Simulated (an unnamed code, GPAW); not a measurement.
## In chain with a Cu atom bridging one bond: current against bias, fitted and tested on a withheld row

System: In chain with a Cu atom bridging one bond, 12 In and 1 Cu in the cell. Cell as run: a = 9.000, b = 9.000, c = 35.600 Å, angles 90.0, 90.0, 90.0°, 13 atoms.

Method: unnamed-code plane waves; relaxation of the junction with the lead ends held; GPAW LCAO, PAW setups; Landauer transmission from Green's functions with principal layers (ASE), zero bias (GPAW 26.7.0). Settings shared by all rows: DZP basis, PBE, grid spacing 0.2 Å, smearing width 0.1 eV, energies (-2, 2, 0.025) eV, broadening 0.0001 eV, 1×1×2 SCF mesh, 13 k-points along the leads, period 8.85 Å, temperature 300 K. The run had no spin polarisation, so a magnetic state, which chains and small molecules with open shells often have, wasn't tested. Spin-orbit coupling is left out, which matters for the heavy atoms here. The currents use the zero-bias T(E) throughout, which holds only while the bias is small against the distance to the nearest feature.

Current through one cell, from the zero-bias transmission. not self-consistent under bias; the bias window is split evenly.

Computed values, one withheld:

| bias (V) | current (μA) |
| --- | --- |
| 0.1 | 9.8 |
| 0.2 | 19.4 |
| 0.5 | ? |
| 1 | 97.3 |
| 1.5 | 148.3 |
| 2 | 201.9 |

Choose a law, fit it, and give the withheld current (bias = 0.5 V).

**Law.** With a transmission fixed at zero bias and a window split evenly, the current is odd in the bias: the first term is the conductance and the next ones follow the change of the transmission across the window. In symbols, I = c1 V + c3 V³ + c5 V⁵, with current in μA.

**Fit.** Least squares on 5 rows gives c1 = 96.305, c3 = 1.0735 and c5 = 0.022198.

| bias (V) | computed | fit | computed − fit |
| --- | --- | --- | --- |
| 0.1 | 9.8 | 9.63 | 0.17 |
| 0.2 | 19.4 | 19.27 | 0.13 |
| 1 | 97.3 | 97.40 | -0.10 |
| 1.5 | 148.3 | 148.25 | 0.05 |
| 2 | 201.9 | 201.91 | -0.01 |

In this fit the linear term is a conductance of 1.24 G₀ (G₀ = 77.48 μS).

**Prediction.** At bias = 0.5 V the law predicts 48.29 μA. The computed value is 48.5 μA, 0.21 above the prediction (0.4 % of it). The row lies between fitted rows, so this is an interpolation. The miss is 2 times the rms residual of the fit, 0.11.

Run time: 2.4 min on 1 thread of Intel Xeon Platinum 8259CL at 2.50GHz (Skylake/Cascade Lake), shared host (GPAW, transmission, PBE, LCAO, In12Cu, 13 atoms, k-mesh 1×1×2, basis dzp, transverse mesh 1×1).

[Hosts, paths, dates, database ids (printed as entryN), source tags and the programs' standing remarks are cut or masked in the printed files.]
